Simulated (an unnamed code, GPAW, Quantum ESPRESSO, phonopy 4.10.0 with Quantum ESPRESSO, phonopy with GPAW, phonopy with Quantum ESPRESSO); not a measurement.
# SrBe (Pm-3m): frozen phonons in the unit cell

Wanted: relaxed cell and Γ modes of SrBe (Pm-3m), from more than one program.

Calculated with Quantum ESPRESSO 7.5; DFT LDA, scalar-relativistic, plane waves, JTH PAW pseudopotentials (first level).

The structure was built from a prototype and need not be the compound's stable phase.

### Step 1. Starting point

It takes space group Pm-3m (No. 221, cubic). The conventional cell has a = 3.912 Å, b = 3.912 Å, c = 3.912 Å, α = 90.00°, β = 90.00°, γ = 90.00°. Nearest to Be lie 8 Sr at 3.39 Å. Sr has 8 Be at 3.39 Å nearest. Farther neighbours are not listed.

### Step 2. A probe with smearing

A cheap run with smearing and empty bands tells whether the crystal has a gap, which sets the smearing width and the k meshes later on.

This step: DFT LDA, scalar-relativistic, plane waves, PAW; PAW set soft_1 (unnamed code).

File input.yaml:

```yaml
crystal:
  lattice:
    - [3.91160253, 0.0, 0.0]
    - [0.0, 3.91160253, 0.0]
    - [0.0, 0.0, 3.91160253]
  atoms:
    - { symbol: Be, position: [0.0, 0.0, 0.0] }
    - { symbol: Sr, position: [0.5, 0.5, 0.5] }
kpoints:
  mp_grid: { grid: [6, 6, 6] }
hamiltonian:
  xc: lda
  pseudopotentials: { kind: paw, paw: { folder: soft_1 }, xc_functional: pbe }
scf:
  occupations: { method: gaussian, width: 0.1 }
output:
  forces: true
  stress: true
  eigenvalues: true
```

Run with:

```
dft run input.yaml --threads 4 --pin off --max-ram 9216MiB --backend cpu --events-out ev --progress --plain --runs-dir out
```

Numbers of over 12 decimals in the logs are rounded to 6 here.

Output:

```text
Engine: dft, aarch64-unknown-linux-gnu
Pseudopotentials: kind: paw
Pseudopotential: Be, paw, valence charge 2, recommended cutoff 420 eV (normal), soft_1/Be.paw
Pseudopotential: Sr, paw, valence charge 10, recommended cutoff 420 eV (normal), soft_1/Sr.paw
Functional definition: SPW92
  exchange = slater_x
  correlation = pw_c
Crystal: 2 atoms, lattice volume = 59.850 Å³
Basis set: ecut = 420 eV, 1189 PW (Γ)
Bands: 10, of which v1, the nominal top of the filled ones, is band 6 counted from 1 (5 counted from 0)
Symmetry: 48 space group operations
Space group: Pm-3m (ITA 221), of the structure as read, at distance tolerance 3.9e-5 Å
k-points: 20 of 216
Non-local potential: Be, projectors of the file, l = 0: 2, l = 1: 2, l = 2: 1
Non-local potential: Sr, projectors of the file, l = 0: 3, l = 1: 2, l = 2: 2
PAW form: soft (Blöchl's): semilocal exchange-correlation on the pseudo side does not see the compensation charge
[...]
E_smearing   = -0.005182  (= −TS)
  E_closure    = -0.000000  (closes the sum)
  Σ components = -3531.284572   (vs F -3531.284572, Δ=0.00e0)
--- Forces (eV/Å), atoms counted from 1 ---
  atom   1  Be     0.00000000    -0.00000000     0.00000000
  atom   2  Sr    -0.00000000    -0.00000000     0.00000000
  max |Σ_I F_I| component: 5.59e-31 eV/Å
--- Stress (GPa, compression-positive) ---
       -4.912952       0.000000       0.000000
        0.000000      -4.912952       0.000000
        0.000000       0.000000      -4.912952
  P = ⅓ Tr σ = -4.9130 GPa (-49.130 kbar)
--- Band table (eV; the first three rows and the last of 20) ---
  k-point 0: bands = ["-30.4354", "-12.3596", "-12.3596", "-12.3596", "0.1275", "6.3408", "6.3408", "8.0308", "8.0308", "8.0308"]
  k-point 1: bands = ["-30.4314", "-12.4302", "-12.3532", "-12.3532", "0.4365", "5.6640", "6.5010", "7.7151", "7.7151", "8.3804"]
  k-point 2: bands = ["-30.4234", "-12.5673", "-12.3402", "-12.3402", "1.2883", "4.1475", "6.8843", "7.2141", "7.2141", "9.8048"]
  k-point 19: bands = ["-30.3887", "-12.5548", "-12.5548", "-12.5548", "4.2238", "4.2238", "4.2238", "4.9189", "9.8531", "9.8531"]
[key lines of the parts left out:]
SCF converged after 6 iterations
Free energy (F): -3531.284572 eV
Fermi energy:    4.906793 eV
```

Elapsed: 0.34 s, on 4 threads of Arm Neoverse V2, shared host; peak memory 0.27 GiB; 0.9 s of CPU time.

Worked out from the results:

| Property | Result |
| --- | --- |
| pressure | -4.913 GPa |
| volume per atom | 29.93 Å³ |
| gap on the k-mesh | 0 eV |

No gap opens on this mesh, so smearing is kept; the start stands at -4.9 GPa.

### Step 3. Relaxing the cell, Quantum ESPRESSO LDA

A level has its own equilibrium cell, which is sought here; levels that aren't relaxed below take the first one's cell. Plane waves with JTH PAW potentials: the basis doesn't move with the atoms and converges with the cutoff.

This step: DFT LDA, scalar-relativistic, plane waves, JTH PAW pseudopotentials (Quantum ESPRESSO 7.5).

File relax.py:

```python
import os
import numpy as np
from ase.io import read, write
from ase.calculators.espresso import Espresso, EspressoProfile
from ase.constraints import FixSymmetry
from ase.optimize import BFGS
from ase.filters import FrechetCellFilter

def calculator(label):
    return Espresso(profile=EspressoProfile(command='mpirun -n 4 pw.x -nk 4', pseudo_dir=os.path.abspath('pseudo')), directory=label,
                    pseudopotentials={'Be': 'Be.upf', 'Sr': 'Sr.upf'}, kpts=(12, 12, 12),
                    input_data=dict(ecutwfc=68.0, ecutrho=340.0, occupations='smearing', smearing='fd', degauss=0.00735, conv_thr=1e-10,
                                    mixing_beta=0.7, electron_maxstep=200, tprnfor=True, tstress=True, disk_io='none'))

atoms = read('POSCAR')
atoms.set_constraint(FixSymmetry(atoms, symprec=1e-3))
atoms.calc = calculator('relax')
opt = BFGS(FrechetCellFilter(atoms), trajectory='relax.traj')
if not opt.run(fmax=0.002, steps=80):
    raise RuntimeError('relaxation not converged')
print('cell', atoms.cell.cellpar().round(4), 'volume per atom', round(atoms.get_volume() / len(atoms), 4))
```

File POSCAR:

```
Be Sr
 1.0000000000000000
     3.9116025300000001    0.0000000000000000    0.0000000000000000
     0.0000000000000000    3.9116025300000001    0.0000000000000000
     0.0000000000000000    0.0000000000000000    3.9116025300000001
 Be  Sr 
   1   1
Direct
  0.0000000000000000  0.0000000000000000  0.0000000000000000
  0.4999999999999999  0.4999999999999999  0.4999999999999999
```

Run with:

```
python relax.py
```

Output:

```text
[clock times left out]
Step          Energy          fmax
BFGS:    0    -3835.524571        0.901868
BFGS:    1    -3835.557919        0.833401
BFGS:    2    -3835.715236        0.226257
BFGS:    3    -3835.725111        0.036419
BFGS:    4    -3835.725303        0.001201
cell [ 3.6456  3.6456  3.6456 90.     90.     90.    ] volume per atom 24.2252
```

The steps of the relaxation:

| step | energy less that of the first step (eV) | volume (Å³) |
| --- | --- | --- |
| 1 | 0.0000 | 59.85 |
| 2 | -0.0333 | 58.70 |
| 3 | -0.1907 | 46.40 |
| 4 | -0.2005 | 48.79 |
| 5 | -0.2007 | 48.45 |

| conventional cell, symmetrised | before | after | change |
| --- | --- | --- | --- |
| a (Å) | 3.912 | 3.646 | -6.8 % |
| b (Å) | 3.912 | 3.646 | -6.8 % |
| c (Å) | 3.912 | 3.646 | -6.8 % |
| volume (Å³/atom) | 29.93 | 24.23 | -19.0 % |

Final coordinates:

```
CELL_PARAMETERS angstrom
3.64557 0.00000 0.00000
0.00000 3.64557 0.00000
0.00000 0.00000 3.64557
ATOMIC_POSITIONS crystal
Be 0.00000 0.00000 0.00000
Sr 0.50000 0.50000 0.50000
```

Numbers from this step:

| Quantity | Value |
| --- | --- |
| volume per atom | 24.23 Å³ |

The cutoff is raised for this step, since the stress converges more slowly than the forces and a low one would shrink the cell.

### Step 4. Forces on displaced atoms, Quantum ESPRESSO LDA (own cell)

At the zone centre all cells move alike, so single atoms of the unit cell are moved, by 0.02 Å along the few directions that symmetry leaves unlike.

File forces.py:

```python
import os
import numpy as np
from ase.io import read, write
from ase.calculators.espresso import Espresso, EspressoProfile
from glob import glob

def calculator(label):
    return Espresso(profile=EspressoProfile(command='mpirun -n 4 pw.x -nk 4', pseudo_dir=os.path.abspath('pseudo')), directory=label,
                    pseudopotentials={'Be': 'Be.upf', 'Sr': 'Sr.upf'}, kpts=(12, 12, 12),
                    input_data=dict(ecutwfc=50.0, ecutrho=250.0, occupations='smearing', smearing='fd', degauss=0.00735, conv_thr=1e-10,
                                    mixing_beta=0.7, electron_maxstep=200, tprnfor=True, tstress=False, disk_io='none'))

forces = []
for name in sorted(glob('POSCAR-*')):
    atoms = read(name, format='vasp')
    atoms.calc = calculator(name.replace('POSCAR', 'disp'))
    forces.append(atoms.get_forces())
    print(name, 'energy', round(atoms.get_potential_energy(), 6), 'eV  largest force', round(float(abs(forces[-1]).max()), 5), 'eV/A', flush=True)
np.save('forces.npy', np.array(forces))
```

File POSCAR:

```
Be Sr
 1.0000000000000000
     3.6455728999999999    0.0000000000000000    0.0000000000000000
     0.0000000000000000    3.6455728999999999    0.0000000000000000
     0.0000000000000000    0.0000000000000000    3.6455728999999999
 Be  Sr 
   1   1
Direct
  0.0000000000000000  0.0000000000000000  0.0000000000000000
  0.5000000000000000  0.5000000000000000  0.5000000000000000
```

File displace.py:

```python
import phonopy
from phonopy.interface.calculator import read_crystal_structure, write_supercells_with_displacements

cell, info = read_crystal_structure('POSCAR', interface_mode='vasp')
ph = phonopy.Phonopy(cell, supercell_matrix=[1, 1, 1], primitive_matrix='P')
ph.generate_displacements(distance=0.02)
write_supercells_with_displacements('vasp', ph.supercell, ph.supercells_with_displacements)
ph.save('phonopy_disp.yaml')
print(len(ph.supercells_with_displacements), 'displaced supercells of', len(ph.supercell), 'atoms')
```

Run with:

```
python displace.py
python forces.py
```

Output:

```text
POSCAR-001 energy -3835.712127 eV  largest force 0.05579 eV/A
POSCAR-002 energy -3835.712126 eV  largest force 0.05569 eV/A
```

The largest force component is 0.056 eV/Å. The forces are taken at 50 Ry, well under the cutoff of the relaxation, so they carry a larger basis error.

### Step 5. Force constants by phonopy, Quantum ESPRESSO LDA (own cell)

Forces over shifts give the constants, symmetry fills in the rest, and the drift of the forces is removed so that the acoustic modes vanish at Γ.

File phonons.py:

```python
import numpy as np
import phonopy

ph = phonopy.load('phonopy_disp.yaml', produce_fc=False, is_nac=False)
f = np.load('forces.npy')
ph.forces = f - f.mean(axis=1, keepdims=True)
ph.produce_force_constants()
ph.symmetrize_force_constants()
ph.run_qpoints([[0, 0, 0]])
print('THz', np.round(ph.qpoints.frequencies[0], 3))
ph.set_irreps([0, 0, 0], degeneracy_tolerance=0.05)
ph.show_irreps()
```

Run with:

```
python phonons.py
```

Output:

```text
THz [0.   0.   0.   9.13 9.13 9.13]

-------------------------------
  Irreducible representations
-------------------------------
q-point: [0. 0. 0.]
Point group: m-3m
Point group at q-point: m-3m

Original rotation matrices:

     1         2         3         4         5         6
 --------  --------  --------  --------  --------  --------
  1  0  0  -1  0  0   0 -1  0   0  1  0  -1  0  0   1  0  0
  0  1  0   0 -1  0   1  0  0  -1  0  0   0 -1  0   0  1  0
  0  0  1   0  0 -1   0  0  1   0  0 -1   0  0  1   0  0 -1

     7         8         9        10        11        12
 --------  --------  --------  --------  --------  --------
  0  1  0   0 -1  0   1  0  0  -1  0  0   0 -1  0   0  1  0
 -1  0  0   1  0  0   0 -1  0   0  1  0  -1  0  0   1  0  0
  0  0  1   0  0 -1   0  0 -1   0  0  1   0  0 -1   0  0  1

    13        14        15        16        17        18
 --------  --------  --------  --------  --------  --------
 -1  0  0   1  0  0   0  1  0   0 -1  0   0  0  1   0  0 -1
  0  1  0   0 -1  0   1  0  0  -1  0  0   1  0  0  -1  0  0
  0  0 -1   0  0  1   0  0 -1   0  0  1   0  1  0   0 -1  0

    19        20        21        22        23        24
 --------  --------  --------  --------  --------  --------
  0  0  1   0  0 -1   0  0  1   0  0 -1   0  0  1   0  0 -1
  0 -1  0   0  1  0  -1  0  0   1  0  0   0  1  0   0 -1  0
  1  0  0  -1  0  0   0 -1  0   0  1  0  -1  0  0   1  0  0

    25        26        27        28        29        30
 --------  --------  --------  --------  --------  --------
  0  0 -1   0  0  1   0  0 -1   0  0  1   0  0 -1   0  0  1
  1  0  0  -1  0  0   0 -1  0   0  1  0  -1  0  0   1  0  0
  0 -1  0   0  1  0  -1  0  0   1  0  0   0  1  0   0 -1  0

    31        32        33        34        35        36
 --------  --------  --------  --------  --------  --------
  0  0 -1   0  0  1   0  1  0   0 -1  0   1  0  0  -1  0  0
[...]
37        38        39        40        41        42
 --------  --------  --------  --------  --------  --------
[...]
43        44        45        46        47        48
 --------  --------  --------  --------  --------  --------
[...]
Transformation matrix:

 1.000  0.000  0.000
 0.000  1.000  0.000
 0.000  0.000  1.000

Rotation matrices after transformation matrix:

     E         i        C4        S4       C4^2       sgh
 --------  --------  --------  --------  --------  --------
[...]
C4        S4       C4^2       sgh       C2        sgd
 --------  --------  --------  --------  --------  --------
[...]
C4^2       sgh       C2        sgd       C3        S6
 --------  --------  --------  --------  --------  --------
[...]
C2        sgd       C3        S6        C4        S4
 --------  --------  --------  --------  --------  --------
[...]
C3        S6        C2        sgd       C3        S6
 --------  --------  --------  --------  --------  --------
[...]
C4        S4        C3        S6        C4        S4
 --------  --------  --------  --------  --------  --------
[...]
0  1  0   0 -1  0   0  0  1   0  0 -1   0  0  1   0  0 -1
  1  0  0  -1  0  0   1  0  0  -1  0  0   0 -1  0   0  1  0

    C3        S6        C2        sgd       C3        S6
 --------  --------  --------  --------  --------  --------
  0 -1  0   0  1  0  -1  0  0   1  0  0   0 -1  0   0  1  0
  0  0  1   0  0 -1   0  0  1   0  0 -1   0  0 -1   0  0  1
 -1  0  0   1  0  0   0  1  0   0 -1  0   1  0  0  -1  0  0

    C2        sgd       C3        S6        C4        S4
 --------  --------  --------  --------  --------  --------
 -1  0  0   1  0  0   0  1  0   0 -1  0   1  0  0  -1  0  0
  0  0 -1   0  0  1   0  0 -1   0  0  1   0  0 -1   0  0  1
  0 -1  0   0  1  0  -1  0  0   1  0  0   0  1  0   0 -1  0

Character table:

  1 (  -0.000): T1u
    ( 3,   0.0) ( 3, 180.0) ( 1,   0.0) ( 1, 180.0) ( 1, 180.0) ( 1,   0.0)
    ( 1,   0.0) ( 1, 180.0) ( 1, 180.0) ( 1,   0.0) ( 1, 180.0) ( 1,   0.0)
    ( 1, 180.0) ( 1,   0.0) ( 1, 180.0) ( 1,   0.0) ( 0,   0.0) ( 0,   0.0)
    ( 1, 180.0) ( 1,   0.0) ( 0,   0.0) ( 0,   0.0) ( 1,   0.0) ( 1, 180.0)
    ( 0,   0.0) ( 0,   0.0) ( 1, 180.0) ( 1,   0.0) ( 0,   0.0) ( 0,   0.0)
    ( 1,   0.0) ( 1, 180.0) ( 0,   0.0) ( 0,   0.0) ( 1,   0.0) ( 1, 180.0)
    ( 0,   0.0) ( 0,   0.0) ( 1, 180.0) ( 1,   0.0) ( 0,   0.0) ( 0,   0.0)
    ( 1, 180.0) ( 1,   0.0) ( 0,   0.0) ( 0,   0.0) ( 1,   0.0) ( 1, 180.0)

  4 (   9.130): T1u
    ( 3,   0.0) ( 3, 180.0) ( 1,   0.0) ( 1, 180.0) ( 1, 180.0) ( 1,   0.0)
    ( 1,   0.0) ( 1, 180.0) ( 1, 180.0) ( 1,   0.0) ( 1, 180.0) ( 1,   0.0)
    ( 1, 180.0) ( 1,   0.0) ( 1, 180.0) ( 1,   0.0) ( 0,   0.0) ( 0,   0.0)
    ( 1, 180.0) ( 1,   0.0) ( 0,   0.0) ( 0,   0.0) ( 1,   0.0) ( 1, 180.0)
    ( 0,   0.0) ( 0,   0.0) ( 1, 180.0) ( 1,   0.0) ( 0,   0.0) ( 0,   0.0)
    ( 1,   0.0) ( 1, 180.0) ( 0,   0.0) ( 0,   0.0) ( 1,   0.0) ( 1, 180.0)
    ( 0,   0.0) ( 0,   0.0) ( 1, 180.0) ( 1,   0.0) ( 0,   0.0) ( 0,   0.0)
    ( 1, 180.0) ( 1,   0.0) ( 0,   0.0) ( 0,   0.0) ( 1,   0.0) ( 1, 180.0)
```

Worked out from the results:

- highest optical zone-centre mode (no LO-TO term): 304.5 cm⁻¹
- lowest optical zone-centre mode: 304.5 cm⁻¹

No LO-TO term; unit eigenvectors of the mass-weighted matrix. The modes at Γ (shares of kinetic energy by element, %):

| mode | frequency (cm⁻¹) | symmetry | Be % | Sr % |
| --- | --- | --- | --- | --- |
| 1 | 0.0 | T1u | 9 | 91 |
| 2 | 0.0 | T1u | 9 | 91 |
| 3 | 0.0 | T1u | 9 | 91 |
| 4 | 304.5 | T1u | 91 | 9 |
| 5 | 304.5 | T1u | 91 | 9 |
| 6 | 304.5 | T1u | 91 | 9 |

Displacements in mode 6 (304.5 cm⁻¹), the largest set to 1:
```
Be1  0.00 -0.76  1.00
Sr2  0.00  0.08 -0.10
```

The lowest optical mode at Γ lies at 305 cm⁻¹.

### Step 6. The level's own cell, GPAW LDA

A level has its own equilibrium cell, which is sought here; levels that aren't relaxed below take the first one's cell. Plane waves don't move with the atoms and converge with the cutoff; the PAW setups add fixed atomic parts.

This step: DFT LDA, scalar-relativistic, plane waves, GPAW PAW setups (GPAW 26.7.0).

File relax.py:

```python
import os
import numpy as np
from ase.io import read, write
from gpaw import GPAW, PW, FermiDirac
from ase.constraints import FixSymmetry
from ase.optimize import BFGS
from ase.filters import FrechetCellFilter

def calculator(label):
    return GPAW(mode=PW(850), xc='LDA', kpts={'size': (12, 12, 12), 'gamma': True}, occupations=FermiDirac(0.1),
                convergence={'forces': 1e-4, 'density': 1e-7}, maxiter=200, txt=label + '.txt')

atoms = read('POSCAR')
atoms.set_constraint(FixSymmetry(atoms, symprec=1e-3))
atoms.calc = calculator('relax')
opt = BFGS(FrechetCellFilter(atoms), trajectory='relax.traj')
if not opt.run(fmax=0.002, steps=80):
    raise RuntimeError('relaxation not converged')
print('cell', atoms.cell.cellpar().round(4), 'volume per atom', round(atoms.get_volume() / len(atoms), 4))
```

POSCAR is that of step 4.

Run with:

```
mpirun -n 4 gpaw python relax.py
```

Output:

```text
[clock times left out]
Step          Energy          fmax
BFGS:    0       -5.091162        0.053976
BFGS:    1       -5.091281        0.047964
BFGS:    2       -5.091730        0.000394
cell [ 3.6582  3.6582  3.6582 90.     90.     90.    ] volume per atom 24.478
cell [ 3.6582  3.6582  3.6582 90.     90.     90.    ] volume per atom 24.478
cell [ 3.6582  3.6582  3.6582 90.     90.     90.    ] volume per atom 24.478
cell [ 3.6582  3.6582  3.6582 90.     90.     90.    ] volume per atom 24.478
```

Relaxation path:

| step | energy less that of the first step (eV) | volume (Å³) |
| --- | --- | --- |
| 1 | 0.0000 | 48.45 |
| 2 | -0.0001 | 48.51 |
| 3 | -0.0006 | 48.96 |

| conventional cell, symmetrised | before | after | change |
| --- | --- | --- | --- |
| a (Å) | 3.646 | 3.658 | +0.3 % |
| b (Å) | 3.646 | 3.658 | +0.3 % |
| c (Å) | 3.646 | 3.658 | +0.3 % |
| volume (Å³/atom) | 24.23 | 24.48 | +1.0 % |

The relaxed structure:

```
Be Sr
1.0
     3.65821    0.00000    0.00000
     0.00000    3.65821    0.00000
     0.00000    0.00000    3.65821
Be Sr
1 1
Direct
  0.00000 0.00000 0.00000
  0.50000 0.50000 0.50000
```

Worked out from the results:

```
volume per atom : 24.48 Å³
```

Its volume is 1.0 % above that of the first level. The cutoff is raised for this step, since the stress converges more slowly than the forces and a low one would shrink the cell.

### Step 7. Displaced cells, GPAW LDA (own cell)

File forces.py:

```python
import os
import numpy as np
from ase.io import read, write
from gpaw import GPAW, PW, FermiDirac
from glob import glob
from ase.parallel import parprint, world

def calculator(label):
    return GPAW(mode=PW(650), xc='LDA', kpts={'size': (12, 12, 12), 'gamma': True}, occupations=FermiDirac(0.1),
                convergence={'forces': 1e-4, 'density': 1e-7}, maxiter=200, txt=label + '.txt')

forces = []
for name in sorted(glob('POSCAR-*')):
    atoms = read(name, format='vasp')
    atoms.calc = calculator(name.replace('POSCAR', 'disp'))
    forces.append(atoms.get_forces())
    parprint(name, 'energy', round(atoms.get_potential_energy(), 6), 'eV  largest force', round(float(abs(forces[-1]).max()), 5), 'eV/A', flush=True)
if world.rank == 0:
    np.save('forces.npy', np.array(forces))
```

File POSCAR:

```
Be Sr
 1.0000000000000000
     3.6582121999999995    0.0000000000000000    0.0000000000000000
     0.0000000000000000    3.6582121999999995    0.0000000000000000
     0.0000000000000000    0.0000000000000000    3.6582121999999995
 Be  Sr 
   1   1
Direct
  0.0000000000000000  0.0000000000000000  0.0000000000000000
  0.5000000000000000  0.5000000000000000  0.5000000000000000
```

displace.py is that of step 4.

Run with:

```
python displace.py
mpirun -n 4 gpaw python forces.py
```

Output:

```text
POSCAR-001 energy -5.068709 eV  largest force 0.0546 eV/A
POSCAR-002 energy -5.068709 eV  largest force 0.0546 eV/A
```

Numbers from this step:

| Property | Result |
| --- | --- |
| net force left over, by displaced cell | 0, 0 eV/Å |

The largest force component is 0.055 eV/Å. The forces are taken at 650 eV, well under the cutoff of the relaxation, so they carry a larger basis error.

(Continued in part 2 of 2.)

[Host names and launcher messages were left out of these logs when they were recorded.]

[Logs are printed without paths, hosts, clocks, repeated set-up lines and the standing remarks that a program may print on its own settings, such as how far it seeks lower states.]

[Hosts, paths, dates, database ids (printed as entryN), source tags and the programs' standing remarks are cut or masked in the printed files.]
